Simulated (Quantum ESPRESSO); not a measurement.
# Angle-resolved view of an H-terminated C(111) film of 18 planes, part 2 of 3

How far below the vacuum do the levels of an H-terminated C(111) film of 18 planes lie, and where along the normal do they sit?

Quantum ESPRESSO 7.5; DFT, PBEsol, plane waves, ultrasoft GBRV pseudopotentials, scalar-relativistic.

So far: Starting point; Relaxing the atoms.

### 3. Self-consistent run

The self-consistent run comes first.

scf.in reads:

```
&control
  calculation = 'scf'
  prefix = 'pes'
  outdir = './tmp'
  pseudo_dir = './pp'
  tprnfor = .true.
/
&system
  ibrav = 0
  nat = 20
  ntyp = 2
  ecutwfc = 40.0
  ecutrho = 200.0
  occupations = 'smearing'
  nbnd = 53
  smearing = 'fd'
  degauss = 0.00147
/
&electrons
  conv_thr = 1.2e-07
  mixing_beta = 0.3
  electron_maxstep = 120
  mixing_mode = 'local-TF'
/
ATOMIC_SPECIES
H 1.0080 h_pbesol_v1.4.uspp.F.UPF
C 12.0110 c_pbesol_v1.2.uspp.F.UPF
CELL_PARAMETERS angstrom
 2.522250140 0.000000000 0.000000000
 1.261125070 2.184331680 0.000000000
 0.000000000 0.000000000 33.210122010
ATOMIC_POSITIONS crystal
H 0.000000000 0.000000000 0.788072980
C 0.000000000 0.000000000 0.754399040
C 0.666666670 0.666666670 0.739838020
C 0.666666670 0.666666670 0.693279920
C 0.333333330 0.333333330 0.677894860
C 0.333333330 0.333333330 0.631547330
C 0.000000000 0.000000000 0.616122150
C 0.000000000 0.000000000 0.569762910
C 0.666666670 0.666666670 0.554260040
C 0.666666670 0.666666670 0.507751430
C 0.333333330 0.333333330 0.492248570
C 0.333333330 0.333333330 0.445739960
C 0.000000000 0.000000000 0.430237090
C 0.000000000 0.000000000 0.383877850
C 0.666666670 0.666666670 0.368452670
C 0.666666670 0.666666670 0.322105140
C 0.333333330 0.333333330 0.306720080
C 0.333333330 0.333333330 0.260161980
C 0.000000000 0.000000000 0.245600960
H 0.000000000 0.000000000 0.211927020
K_POINTS automatic
12 12 1 0 0 0
```

Command:

```console
> OMP_NUM_THREADS=1 mpirun -n 4 pw.x -nk 4 -in scf.in > scf.out
```

The program printed:

```text
[banner, memory and clock lines left out]
Program PWSCF v.7.5 starts

          URL

     Message from routine setup:
     using ibrav=0 with symmetry is DISCOURAGED, use correct ibrav instead

     G-vector sticks info

     bravais-lattice index     =            0
     lattice parameter (alat)  =       4.7664  a.u.
     unit-cell volume          =    1234.7351 (a.u.)^3
     number of atoms/cell      =           20
     number of atomic types    =            2
     number of electrons       =        74.00
     number of Kohn-Sham states=           53
     kinetic-energy cutoff     =      40.0000  Ry
     charge density cutoff     =     200.0000  Ry
     scf convergence threshold =      1.2E-07
     mixing beta               =       0.3000
     number of iterations used =            8  local-TF  mixing
     Exchange-correlation= SLA  PW   PSX  PSC
                           (   1   4  10   8   0   0   0)

     celldm(1)=   4.766362  celldm(2)=   0.000000  celldm(3)=   0.000000
     celldm(4)=   0.000000  celldm(5)=   0.000000  celldm(6)=   0.000000

     crystal axes: (cart. coord. in units of alat)
               a(1) = (   1.000000   0.000000   0.000000 )
               a(2) = (   0.500000   0.866025   0.000000 )
               a(3) = (   0.000000   0.000000  13.166863 )

     reciprocal axes: (cart. coord. in units 2 pi/alat)
               b(1) = (  1.000000 -0.577351  0.000000 )
               b(2) = (  0.000000  1.154701  0.000000 )
               b(3) = (  0.000000  0.000000  0.075948 )

     PseudoPot. # 1 for H  read from file:
     ./pp/h_pbesol_v1.4.uspp.F.UPF
     Pseudo is Ultrasoft, Zval =  1.0
     Generated by new atomic code, or converted to UPF format
     Using radial grid of  615 points,  2 beta functions with:
                l(1) =   0
                l(2) =   0
     Q(r) pseudized with  8 coefficients,  rinner =    0.700

     PseudoPot. # 2 for C  read from file:
     ./pp/c_pbesol_v1.2.uspp.F.UPF
     Pseudo is Ultrasoft + core correction, Zval =  4.0
     Generated by new atomic code, or converted to UPF format
     Using radial grid of  721 points,  4 beta functions with:
                l(1) =   0
                l(2) =   0
                l(3) =   1
                l(4) =   1
     Q(r) pseudized with  8 coefficients,  rinner =    1.100   1.100   1.100

     atomic species   valence    mass     pseudopotential
     H                 1.00     1.00800     H ( 1.00)
     C                 4.00    12.01100     C ( 1.00)

     12 Sym. Ops., with inversion, found

   Cartesian axes

     site n.     atom                  positions (alat units)
         1        H      tau(   1) = (   0.0000000   0.0000000  10.3764490  )
         2        C      tau(   2) = (   0.0000000   0.0000000   9.9330688  )
         3        C      tau(   3) = (   1.0000000   0.5773500   9.7413458  )
         4        C      tau(   4) = (   1.0000000   0.5773500   9.1283217  )
         5        C      tau(   5) = (   0.5000000   0.2886750   8.9257487  )
         6        C      tau(   6) = (   0.5000000   0.2886750   8.3154972  )
         7        C      tau(   7) = (   0.0000000   0.0000000   8.1123959  )
         8        C      tau(   8) = (   0.0000000   0.0000000   7.5019902  )
         9        C      tau(   9) = (   1.0000000   0.5773500   7.2978660  )
        10        C      tau(  10) = (   1.0000000   0.5773500   6.6854935  )
        11        C      tau(  11) = (   0.5000000   0.2886750   6.4813695  )
        12        C      tau(  12) = (   0.5000000   0.2886750   5.8689970  )
        13        C      tau(  13) = (   0.0000000   0.0000000   5.6648728  )
        14        C      tau(  14) = (   0.0000000   0.0000000   5.0544671  )
        15        C      tau(  15) = (   1.0000000   0.5773500   4.8513658  )
        16        C      tau(  16) = (   1.0000000   0.5773500   4.2411142  )
        17        C      tau(  17) = (   0.5000000   0.2886750   4.0385413  )
        18        C      tau(  18) = (   0.5000000   0.2886750   3.4255171  )
        19        C      tau(  19) = (   0.0000000   0.0000000   3.2337942  )
        20        H      tau(  20) = (   0.0000000   0.0000000   2.7904140  )

     number of k points=    19  Fermi-Dirac smearing, width (Ry)=  0.0015
                       cart. coord. in units 2pi/alat
        k(    1) = (   0.0000000   0.0000000   0.0000000), wk =   0.0138889
        k(    2) = (   0.0000000   0.0962251   0.0000000), wk =   0.0833333
        k(    3) = (   0.0000000   0.1924502   0.0000000), wk =   0.0833333
        k(    4) = (   0.0000000   0.2886753   0.0000000), wk =   0.0833333
        k(    5) = (   0.0000000   0.3849004   0.0000000), wk =   0.0833333
        k(    6) = (   0.0000000   0.4811254   0.0000000), wk =   0.0833333
        k(    7) = (   0.0000000  -0.5773505   0.0000000), wk =   0.0416667
        k(    8) = (   0.0833333   0.1443376   0.0000000), wk =   0.0833333
        k(    9) = (   0.0833333   0.2405627   0.0000000), wk =   0.1666667
        k(   10) = (   0.0833333   0.3367878   0.0000000), wk =   0.1666667
        k(   11) = (   0.0833333   0.4330129   0.0000000), wk =   0.1666667
        k(   12) = (   0.0833333  -0.6254631   0.0000000), wk =   0.1666667
        k(   13) = (   0.1666667   0.2886753   0.0000000), wk =   0.0833333
        k(   14) = (   0.1666667   0.3849004   0.0000000), wk =   0.1666667
        k(   15) = (   0.1666667  -0.6735756   0.0000000), wk =   0.1666667
        k(   16) = (   0.1666667  -0.5773505   0.0000000), wk =   0.0833333
        k(   17) = (   0.2500000  -0.7216882   0.0000000), wk =   0.0833333
        k(   18) = (   0.2500000  -0.6254631   0.0000000), wk =   0.1666667
        k(   19) = (   0.3333333  -0.5773505   0.0000000), wk =   0.0277778

     Dense  grid:    59179 G-vectors     FFT dimensions: (  24,  24, 288)

     Smooth grid:    42421 G-vectors     FFT dimensions: (  20,  20, 256)

     Initial potential from superposition of free atoms

     starting charge      73.9992, renormalised to      74.0000

     negative rho (up, down):  3.183E-04 0.000E+00
     Starting wfcs are   74 randomized atomic wfcs

     per-process dynamical memory:    79.3 Mb

     Self-consistent Calculation

     iteration #  1     ecut=    40.00 Ry     beta= 0.30
     Davidson diagonalization with overlap
     ethr =  1.00E-02,  avg # of iterations =  2.7

     negative rho (up, down):  6.296E-07 0.000E+00

     total energy              =    -209.18488164 Ry
     estimated scf accuracy    <       1.31097782 Ry

     iteration #  2     ecut=    40.00 Ry     beta= 0.30
     Davidson diagonalization with overlap
[...]
total energy              =    -208.86321122 Ry
     estimated scf accuracy    <       0.00000769 Ry

     iteration # 22     ecut=    40.00 Ry     beta= 0.30
     Davidson diagonalization with overlap
     ethr =  1.04E-08,  avg # of iterations =  2.7

     negative rho (up, down):  2.368E-04 0.000E+00

     total energy              =    -208.86321162 Ry
     estimated scf accuracy    <       0.00000285 Ry

     iteration # 23     ecut=    40.00 Ry     beta= 0.30
     Davidson diagonalization with overlap
     ethr =  3.84E-09,  avg # of iterations =  5.8

     negative rho (up, down):  2.043E-04 0.000E+00

     total energy              =    -208.86321139 Ry
     estimated scf accuracy    <       0.00000109 Ry

     iteration # 24     ecut=    40.00 Ry     beta= 0.30
     Davidson diagonalization with overlap
     ethr =  1.47E-09,  avg # of iterations =  1.3

     negative rho (up, down):  1.565E-04 0.000E+00

     total energy              =    -208.86321127 Ry
     estimated scf accuracy    <       0.00000052 Ry

     iteration # 25     ecut=    40.00 Ry     beta= 0.30
     Davidson diagonalization with overlap
     ethr =  7.05E-10,  avg # of iterations =  2.0

     negative rho (up, down):  1.384E-04 0.000E+00

     End of self-consistent calculation

          k = 0.0000 0.0000 0.0000 (  5287 PWs)   bands (ev):

   -15.3324 -15.1264 -14.7384 -14.2243 -13.5658 -12.7709 -11.8699 -10.8860
    -9.9800  -7.0203  -6.0553  -4.7106  -3.2132  -1.6018   0.0595   1.7003
     3.2562   3.3396   3.3396   3.4636   3.4636   3.7075   3.7075   4.0176
     4.0176   4.4002   4.4002   4.6183   4.8418   4.8418   5.2953   5.2953
     5.6756   5.7119   5.7119   6.0158   6.0158   8.6776   8.7402   9.6267
    10.5867  11.7290  11.8091  11.8091  12.0372  12.2212  12.2212  12.7852
    12.7852  12.9103  13.0303  13.3475  13.3475

          k = 0.0000 0.0962 0.0000 (  5273 PWs)   bands (ev):

   -15.1612 -14.9557 -14.5683 -14.0552 -13.3981 -12.6050 -11.7066 -10.7264
    -9.8255  -6.8632  -5.9051  -4.5707  -3.0872  -1.4951   0.1384   1.7358
     2.4681   2.6063   2.8715   2.9378   3.0760   3.1833   3.2404   3.3429
     3.6500   3.6806   4.0632   4.0932   4.4466   4.5625   4.6590   4.9570
     5.0376   5.2671   5.4682   5.5693   5.7774   8.8373   8.8951   9.8119
    10.7670  11.6115  11.9053  12.1651  12.2016  12.5809  12.6009  12.7059
    13.1321  13.1561  13.3491  13.5378  13.6937

          k = 0.0000 0.1925 0.0000 (  5250 PWs)   bands (ev):

   -14.6496 -14.4451 -14.0597 -13.5497 -12.8970 -12.1099 -11.2197 -10.2509
    -9.3648  -6.4054  -5.4689  -4.1687  -2.7343  -1.2165   0.2397   0.4606
     0.6687   0.9313   1.2027   1.6928   1.9556   2.0748   2.2296   2.2334
     2.5248   2.7686   2.8991   3.2325   3.2681   3.3538   3.6233   3.8658
[...]
13.4712  13.6145  13.7258  13.9385  14.0433

          k = 0.0000 0.2887 0.0000 (  5250 PWs)   bands (ev):

[...]
13.8398  13.8973  14.3112  14.4218  14.4682

          k = 0.0000 0.3849 0.0000 (  5266 PWs)   bands (ev):

[...]
13.7712  14.0989  14.1752  14.4552  14.5476

          k = 0.0000 0.4811 0.0000 (  5292 PWs)   bands (ev):

[...]
13.9650  14.1681  14.4575  14.6876  14.7367

          k = 0.0000-0.5774 0.0000 (  5296 PWs)   bands (ev):

[...]
14.0383  14.2147  14.3500  14.4412  14.7416

          k = 0.0833 0.1443 0.0000 (  5255 PWs)   bands (ev):

[...]
13.4792  13.6096  13.6656  14.0180  14.1419

          k = 0.0833 0.2406 0.0000 (  5235 PWs)   bands (ev):

[...]
13.6937  14.0569  14.3029  14.5025  14.5144

          k = 0.0833 0.3368 0.0000 (  5266 PWs)   bands (ev):

[...]
14.0849  14.2102  14.4316  14.7506  14.9558

          k = 0.0833 0.4330 0.0000 (  5287 PWs)   bands (ev):

[...]
14.0109  14.1872  14.3050  14.5475  14.8791

          k = 0.0833-0.6255 0.0000 (  5294 PWs)   bands (ev):

[...]
14.1703  14.3186  14.6217  14.6886  14.8284

          k = 0.1667 0.2887 0.0000 (  5273 PWs)   bands (ev):

[...]
14.4128  14.7226  14.9793  15.1406  15.3131

          k = 0.1667 0.3849 0.0000 (  5266 PWs)   bands (ev):

[...]
14.7589  14.8852  15.0073  15.1764  15.3280

          k = 0.1667-0.6736 0.0000 (  5288 PWs)   bands (ev):

[...]
14.6604  14.8399  15.1034  15.1130  15.4603

          k = 0.1667-0.5774 0.0000 (  5284 PWs)   bands (ev):

[...]
14.7011  14.8733  15.0357  15.0433  15.2898

          k = 0.2500-0.7217 0.0000 (  5269 PWs)   bands (ev):

[...]
15.3207  15.5588  15.7371  15.9709  16.4184

          k = 0.2500-0.6255 0.0000 (  5300 PWs)   bands (ev):

[...]
0.9844   1.3950   1.5055   1.7640   2.1259  11.9387  12.4212  12.7944
    12.9698  13.3589  13.5639  13.8135  14.0749  14.6216  15.1709  15.3831
    15.4535  16.0084  16.5049  16.6750  16.8109

          k = 0.3333-0.5774 0.0000 (  5265 PWs)   bands (ev):

    -7.9211  -7.9171  -7.9171  -7.8545  -7.8545  -7.8543  -7.7835  -7.7835
    -6.5232  -6.5178  -5.5257  -5.5257  -5.4496  -5.1982  -5.1982  -5.0559
    -4.8010  -4.8010  -3.2114  -3.1610  -3.1610  -2.7188  -2.5868  -2.5868
    -2.0722  -1.9826  -1.9826   0.1998   0.3359   0.3359   0.5786   0.8164
     0.8164   1.0717   1.2544   1.2544   1.3448  12.4837  12.4837  12.6592
    12.9982  12.9982  13.3633  13.9023  13.9023  14.1821  15.4296  15.4296
    15.8302  16.3560  16.7495  16.7495  17.6711

     the Fermi energy is     7.4325 ev

!    total energy              =    -208.86321137 Ry
     estimated scf accuracy    <       0.00000004 Ry
     smearing contrib. (-TS)   =       0.00000000 Ry
     internal energy E=F+TS    =    -208.86321137 Ry

     The total energy is F=E-TS. E is the sum of the following terms:
     one-electron contribution =   -6647.57999584 Ry
     hartree contribution      =    3358.89625990 Ry
     xc contribution           =     -67.27045622 Ry
     ewald contribution        =    3147.09098080 Ry

     convergence has been achieved in  25 iterations

     negative rho (up, down):  1.384E-04 0.000E+00

     Forces acting on atoms (cartesian axes, Ry/au):

     atom    1 type  1   force =     0.00000000   -0.00000000   -0.00036702
     atom    2 type  2   force =     0.00000000   -0.00000000    0.00079728
     atom    3 type  2   force =     0.00000000   -0.00000000    0.00005025
     atom    4 type  2   force =     0.00000000   -0.00000000    0.00047220
     atom    5 type  2   force =     0.00000000   -0.00000000   -0.00019111
     atom    6 type  2   force =    -0.00000000   -0.00000000   -0.00056473
     atom    7 type  2   force =     0.00000000   -0.00000000   -0.00079988
     atom    8 type  2   force =     0.00000000    0.00000000   -0.00397236
     atom    9 type  2   force =     0.00000000    0.00000000   -0.00126055
     atom   10 type  2   force =     0.00000000    0.00000000    0.00005412
     atom   11 type  2   force =     0.00000000    0.00000000   -0.00005412
     atom   12 type  2   force =     0.00000000    0.00000000    0.00126055
     atom   13 type  2   force =     0.00000000    0.00000000    0.00397236
     atom   14 type  2   force =     0.00000000    0.00000000    0.00079988
     atom   15 type  2   force =     0.00000000    0.00000000    0.00056473
     atom   16 type  2   force =     0.00000000   -0.00000000    0.00019111
     atom   17 type  2   force =     0.00000000    0.00000000   -0.00047220
     atom   18 type  2   force =     0.00000000    0.00000000   -0.00005025
     atom   19 type  2   force =     0.00000000    0.00000000   -0.00079728
     atom   20 type  1   force =     0.00000000    0.00000000    0.00036702

     Total force =     0.006223     Total SCF correction =     0.000379

     XML data file, charge density, pseudopotentials, collected wavefunctions

                                        0.00s GPU  (     794 calls)
```

Wall time 31 s (4 MPI ranks of AMD EPYC 9B45 (Zen 5), shared host); 2 min of CPU time.

This step gave:

```yaml
gap_on_the_k_mesh: 2.662 eV
```

### 4. Planar potential and vacuum level

pp.x writes the bare plus Hartree potential and average.x takes its planar mean, whose flat part in the vacuum is the vacuum level.

pp.in reads:

```
&inputpp
  prefix = 'pes'
  outdir = './tmp'
  filplot = 'v.dat'
  plot_num = 11
/
```

average.in reads:

```
1
v.dat
1.0
400
3
3.779
```

Command:

```console
> OMP_NUM_THREADS=1 pp.x -in pp.in > pp.out
> OMP_NUM_THREADS=1 average.x < average.in > average.out
```

The program printed:

```text
[banner, memory and clock lines left out]
Program POST-PROC v.7.5 starts

          URL

     ./tmp/pes.save/

     IMPORTANT: XC functional enforced from input :
     Exchange-correlation= PBESOL
                           (   1   4  10   8   0   0   0)
     Any further DFT definition will be discarded
     Please, verify this is what you really want

     G-vector sticks info

     negative rho (up, down):  1.384E-04 0.000E+00

     Calling punch_plot, plot_num =  11
     Writing data to file  v.dat
     Message from routine chdens:
     namelist plot not found or invalid, exiting
```

Wall time 2.5 s (1 MPI rank).

This step gave:

```
ionisation potential, upper face                                    : 3.472 eV
upper vacuum level less the lowest empty level (Kohn–Sham affinity) : 0.8097 eV
ionisation potential, lower face                                    : 3.472 eV
```

The planar mean, electrostatic potential oscillates, so the rows of the table below give means over windows of 2.08 Å about each position, cut where the curve ends. Its maxima inside the range that stand out by 2 % of the span (Å: eV): 9.4: -1.37, 11.5: -1.37, 13.5: -1.37, 15.6: -1.34, 17.6: -1.34, 19.7: -1.37, 21.8: -1.37, 23.8: -1.37. Its minima: 8.4: -20.7, 10.5: -20.2, 12.5: -20.1, 14.5: -20.1, 16.6: -20.1, 18.7: -20.1, 20.8: -20.1, 22.7: -20.2, 24.8: -20.7.

From the valence-band maximum. Planar mean, electrostatic potential against z; means over each step:

| z (Å) | planar mean, electrostatic potential (eV) |
| --- | --- |
| 1.04 | 3.47 |
| 3.12 | 3.47 |
| 5.20 | 3.38 |
| 7.28 | -3.89 |
| 9.36 | -11.1 |
| 11.44 | -11.0 |
| 13.52 | -11.0 |
| 15.60 | -10.9 |
| 17.68 | -10.9 |
| 19.76 | -11.0 |
| 21.84 | -11.0 |
| 23.92 | -11.1 |
| 26.00 | -3.12 |
| 28.08 | 3.40 |
| 30.16 | 3.47 |
| 32.24 | 3.47 |

[end of part 2 of 3]

[Logs are printed without paths, hosts, clocks, repeated set-up lines and the standing remarks that a program may print on its own settings, such as how far it seeks lower states.]

[Hosts, paths, dates, database ids (printed as entryN), source tags and the programs' standing remarks are cut or masked in the printed files.]

[Maps of the electrostatic potential energy from the unnamed code leave out the sawtooth potential of an applied field or a dipole correction, so their vacuum need not be flat; work functions include it.]
